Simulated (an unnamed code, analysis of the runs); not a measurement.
# Scatterers in a linear Pt chain, part 4 of 4

Aim: how strongly do single defects scatter electrons in this chain?

unnamed code; DFT LDA, plane waves, PAW; relaxation of a chain's period (the session's first sound run).

So far, transmission at the energy nearest the Fermi level, one spin: step 5 (the open system) 2.05.

## 8. The open system

This step: DFT LDA, plane waves, PAW; transmission of a junction in a chain (unnamed code).

The transmission is computed for this geometry in the same way.

input.yaml

```yaml
crystal:
  lattice:
    - [7.5, 0.0, 0.0]
    - [0.0, 7.5, 0.0]
    - [0.0, 0.0, 31.3781043873]
  atoms:
    - { symbol: Pt, position: [0.5, 0.5, 1.0e-10] }
    - { symbol: Pt, position: [0.5, 0.5, 0.0733929331] }
    - { symbol: Pt, position: [0.5, 0.5, 0.1467858656] }
    - { symbol: Pt, position: [0.5, 0.5, 0.2201787981] }
    - { symbol: Pt, position: [0.5, 0.5, 0.2967275749] }
    - { symbol: Ca, position: [0.5, 0.5, 0.381439824] }
    - { symbol: Pt, position: [0.5, 0.5, 0.4633035336] }
    - { symbol: Ca, position: [0.5, 0.5, 0.5451672433] }
    - { symbol: Pt, position: [0.5, 0.5, 0.6298794923] }
    - { symbol: Pt, position: [0.5, 0.5, 0.7064282691] }
    - { symbol: Pt, position: [0.5, 0.5, 0.7798212016] }
    - { symbol: Pt, position: [0.5, 0.5, 0.8532141341] }
    - { symbol: Pt, position: [0.5, 0.5, 0.9266070671] }
kpoints:
  mp_grid: { grid: [1, 1, 4] }
scf:
  occupations: { method: fermi_dirac, width: 0.05 }
hamiltonian:
  xc: lda
output:
  transmission:
    e_range: [-2, 2]
    de: 0.035
    kmesh: [1, 1]
    reduced_basis: true
    leads: [[12, 0]]
  dos: { projected: true, e_range: [-4, 3] }
  write_potential: true
  write_density: true
  volumetric_format: npy
```

The run is started by

```bash
> dft run input.yaml --threads 4 --pin off --max-ram 8192MiB --backend cpu --events-out ev --progress --plain --runs-dir out
```

Numbers of over 12 decimals in the logs are rounded to 6 here.

Output:

```text
[...]
Crystal: 13 atoms, lattice volume = 1765.018 Å³
Basis set: ecut = 420 eV, 34545 PW (Γ)
Bands: 131, of which v1, the nominal top of the filled ones, is band 109 counted from 1 (108 counted from 0)
Symmetry: 16 space group operations
[...]
k-points: 3 of 4
[...]
SCF iter   1: F=—  HF=-138204.619191 eV  |F-HF|=—  |Δ(HF+E_count)|=         —  Δρ=1.16e-2  dr2=2.17e1  ethr=1.77e-3  ⟨swp⟩=8.0  Hψ=1642  notcnv=0  defer=21
[...]
SCF iter  17: F=-138204.268039 eV  HF=-138204.268039 eV  |F-HF|=1.74e-8  |Δ(HF+E_count)|=   1.95e-9  Δρ=6.30e-7  dr2=2.31e-8  ethr=4.59e-11  ⟨swp⟩=21.0  Hψ=1458  notcnv=0
SCF 1 converged in 17 iterations: F = -138204.268039 eV  dr2 = 2.31e-8
[...]
transmission: 39 of 234 steps passed
transmission: 78 of 234 steps passed
[...]
transmission: 234 of 234 steps passed
SCF converged after 17 iterations
Free energy (F): -138204.268039 eV
[...]
Internal energy: -138204.078929 eV  (E = F + TS)
E sigma→0 (E₀):  -138204.173484 eV
Entropy (-TS):   -0.189109 eV (-14.547 meV/atom)
Fermi energy:    -2.562763 eV
[...]
--- Band table (eV) ---
  k-point 0: bands = [... 105 lower, -2.9700, -2.9693, -2.8694, -2.5462, -2.4619, -2.4619, -2.3930, -2.3214, ... 18 higher]
  k-point 1: bands = [... 105 lower, -2.9709, -2.9685, -2.8627, -2.5492, -2.5191, -2.4550, -2.4550, -2.3205, ... 18 higher]
  k-point 2: bands = [... 105 lower, -2.9714, -2.9680, -2.8548, -2.6314, -2.5522, -2.4482, -2.4482, -2.3197, ... 18 higher]
--- Transmission ---
  basis      : 497 plane waves across, 39 finite elements along
  points     : 1, standing for a mesh of 1 x 1
[...]
filled         : 10.1 meV over the level at which it is neutral
    channels       : 4.000000e0 a spin
[...]
junction   : crystal 0 to crystal 0, -0.45 to 28.62 Å
    transmission   : 1.837765e-1 a spin
[...]
conductance    : 2.5364e13 S/m² at 300 K (2.5367e13 on every other energy)
[...]
resistance     : 3.7611e-2 Ω µm² beyond half of each lead's own
```

Wall time 74 s (4 threads of Intel Xeon Platinum 8175M at 2.50GHz (Skylake/Cascade Lake), shared host); peak memory 3.1 GiB; 4.5 min of CPU time.

Numbers from this step:

- energy at zero smearing: -138204.1735 eV
- transmission at the energy nearest the Fermi level, one spin: 0.1838
- step of the lead's Hamiltonian: 125.9 meV
- conductance of the junction: 0.1841 G₀

Table of transmission, one spin by energy, zero at the Fermi level:

```
energy (eV)  transmission, one spin
     -2.000                   0.313
     -1.895                   0.271
     -1.790                   0.244
     -1.685                   0.274
     -1.615                   0.730
     -1.580                    2.18
     -1.510                   0.374
     -1.405                   0.189
     -1.300                   0.150
     -1.195                   0.131
     -1.090                   0.204
     -1.055                   0.937
     -0.985                   0.254
     -0.915                   0.189
     -0.810                   0.181
     -0.705                   0.186
     -0.600                   0.192
     -0.495                   0.191
     -0.390                   0.189
     -0.285                   0.186
     -0.215                   0.184
     -0.110                   0.183
     -0.005                   0.184
      0.100                   0.187
      0.205                   0.194
      0.310                   0.205
      0.415                   0.219
      0.485                   0.230
      0.590                   0.250
      0.695                   0.275
      0.800                   0.306
      0.905                   0.344
      1.010                   0.390
      1.115                   0.448
      1.185                   0.494
      1.290                   0.575
      1.395                   0.672
      1.500                   0.779
      1.605                   0.886
      1.710                   0.969
      1.815                   1.000
      1.885                   0.983
```

The open channels of the lead, one spin by energy, zero at the Fermi level:

energy (eV), open channels of the lead, one spin and a bar from the least value:
```
   -2.000       4.00 ##################
   -1.895       4.00 ##################
   -1.790       4.00 ##################
   -1.685       6.00 ##############################
   -1.615       6.00 ##############################
   -1.510       6.00 ##############################
   -1.405       6.00 ##############################
   -1.300       6.00 ##############################
   -1.195       6.00 ##############################
   -1.090       6.00 ##############################
   -0.985       6.00 ##############################
   -0.915       6.00 ##############################
   -0.810       6.00 ##############################
   -0.705       6.00 ##############################
   -0.600       6.00 ##############################
   -0.495       6.00 ##############################
   -0.390       4.00 ##################
   -0.285       4.00 ##################
   -0.215       4.00 ##################
   -0.110       4.00 ##################
   -0.005       4.00 ##################
    0.100       4.00 ##################
    0.205       4.00 ##################
    0.310       4.00 ##################
    0.415       3.00 ############
    0.485       3.00 ############
    0.590       3.00 ############
    0.695       3.00 ############
    0.800       3.00 ############
    0.905       3.00 ############
    1.010       3.00 ############
    1.115       1.00 
    1.185       1.00 
    1.290       1.00 
    1.395       1.00 
    1.500       1.00 
    1.605       1.00 
    1.710       1.00 
    1.815       1.00 
    1.885       1.00
```

Projected DOS an atom over height of the atomic layer and energy from the Fermi level. Layers: Pt Pt Pt Pt Pt Ca Pt Ca Pt Pt Pt Pt Pt (hydrogen named only where alone); broadened by a Gaussian of 0.15 eV, since few k-points sample the long cell.

Ten even steps from '0' (0.0 states/eV) to '9' (9.7 states/eV), each cell a mean:
```
0000000000000
0000000000000
1000000000001
1100000000011
1111000001111
1223100013221
0112200022110
3113904093113
4233609063324
2333305033332
3424404044243
3324205024233
3353108013533
3451202021543
1110101010111
0001101011000
0000101010000
0000000000000
0101000001010
0001000001000
1011000001101
1000000000001
```
Columns: height of the atomic layer (Å) from 3.4e-9 to 29.1 (not evenly spaced); rows upwards: energy from the Fermi level (eV) from -3.98 to 1.47.

The conductance is 0.184 G₀, with 4 channels a spin open in the lead. The lead's Hamiltonian steps by 125.9 meV, which the program calls too much for a lead.

## 9. Conductance and thermopower from T(E)

This step: Landauer integrals over the computed T(E), interpolated linearly between its energies (analysis of the runs above).

This step gave:

```yaml
conductance_at_300_k_interpolated_from_t_e: 0.1842 G₀
thermopower_at_300_k: -0.7217 μV/K
lorenz_number_over_l0: 1.004
```

T(E) held rigid; rough near sharp steps of T(E). Table of conductance at 300 K by shift of the leads' level:

shift of the leads' level (eV), conductance at 300 K (G₀) and a bar from the least value:
```
    -1.65       0.58 ################
    -1.55       0.96 ##############################
    -1.45       0.28 #####
    -1.40       0.20 ##
    -1.30       0.15 
    -1.20       0.14 
    -1.10       0.32 #######
    -1.05       0.49 #############
    -0.95       0.25 ####
    -0.85       0.18 ##
    -0.75       0.18 ##
    -0.65       0.19 ##
    -0.60       0.19 ##
    -0.50       0.19 ##
    -0.40       0.19 ##
    -0.30       0.19 ##
    -0.20       0.18 ##
    -0.15       0.18 ##
    -0.05       0.18 ##
     0.05       0.19 ##
     0.15       0.19 ##
     0.20       0.19 ##
     0.30       0.20 ##
     0.40       0.22 ###
     0.50       0.23 ###
     0.60       0.25 ####
     0.65       0.26 #####
     0.75       0.29 #####
     0.85       0.32 #######
     0.95       0.36 ########
     1.05       0.41 ##########
     1.10       0.44 ###########
     1.20       0.51 #############
     1.30       0.59 ################
     1.40       0.68 ####################
     1.45       0.73 #####################
     1.55       0.83 #########################
     1.65       0.92 #############################
```

T(E) held rigid; rough near sharp steps of T(E). Table of thermopower at 300 K by shift of the leads' level:

```
shift of the leads' level (eV)  thermopower at 300 K (μV/K)
                         -1.65                        -88.0
                         -1.55                         48.4
                         -1.40                         40.8
                         -1.30                         13.3
                         -1.20                        -16.8
                         -1.10                        -79.5
                         -0.95                         51.6
                         -0.85                         6.74
                         -0.75                        -1.62
                         -0.65                        -1.61
                         -0.50                        0.440
                         -0.40                        0.971
                         -0.30                        0.925
                         -0.15                        0.310
                         -0.05                       -0.281
                          0.05                        -1.31
                          0.15                        -2.63
                          0.30                        -4.04
                          0.40                        -4.89
                          0.50                        -5.62
                          0.65                        -6.69
                          0.75                        -7.42
                          0.85                        -8.16
                          0.95                        -8.89
                          1.10                        -9.92
                          1.20                        -10.5
                          1.30                        -10.7
                          1.40                        -10.6
                          1.55                        -8.81
                          1.65                        -6.26
```

The two levels move by half the bias each and T(E) is held rigid. The current from the zero-bias T(E) by bias:

```
bias (V)  current from the zero-bias T(E) (μA)
   0.000                                     0
   0.100                                  1.43
   0.200                                  2.86
   0.300                                  4.30
   0.400                                  5.76
   0.500                                  7.24
   0.600                                  8.74
   0.700                                  10.3
   0.800                                  11.8
   0.900                                  13.4
   1.000                                  15.0
   1.100                                  16.7
   1.200                                  18.4
   1.300                                  20.1
   1.400                                  21.9
   1.500                                  23.7
   1.600                                  25.6
   1.700                                  27.5
   1.800                                  29.5
   1.900                                  31.8
   2.000                                  34.4
```

The thermopower is -0.722 μV/K. The Lorenz ratio is 1.00, where the Wiedemann-Franz law gives 1. Moving the level by up to 0.1 eV either way gives -2.0 to 0.045 μV/K.

## 10. Outcome

```yaml
conductance_of_the_perfect_wire: 4.00 G₀
conductance_one_pt_replaced_by_pb: 2.05 G₀
thermopower_one_pt_replaced_by_pb: -2.43 μV/K
conductance_two_pt_replaced_by_ca_2_periods_apart: 0.184 G₀
thermopower_two_pt_replaced_by_ca_2_periods_apart: -0.722 μV/K
```

**Reading.** The lowest conductance comes with two Pt replaced by Ca, 2 periods apart (0.184 G₀) and the highest with one Pt replaced by Pb (2.05 G₀). With one Pt replaced by Pb, 51 % of the conductance of that run's own lead (4.00 G₀) is left. With two Pt replaced by Ca, 2 periods apart, 5 % of the conductance of that run's own lead (4.00 G₀) is left, so it blocks most of the current. Transport is coherent and elastic here: the atoms are frozen, so scattering by vibrations plays no part. The free region is short: held atoms still bear up to 1.2 eV/Å after a relaxation, and in that cell it isn't centred on the defect. Spin-orbit coupling is left out, which matters for the bands of heavy atoms. In 2 runs the program finds the step of the lead's Hamiltonian too large, so longer leads may change the transmission. A junction with open d shells ran without spin, and none was tried there; atoms at the junction may want a moment. The lead's cell of one atom keeps the chain straight and evenly spaced; a zigzag or dimerised form may lie lower.

[Logs are printed without paths, hosts, clocks, repeated set-up lines and the standing remarks that a program may print on its own settings, such as how far it seeks lower states.]

[Hosts, paths, dates, database ids (printed as entryN), source tags and the programs' standing remarks are cut or masked in the printed files.]
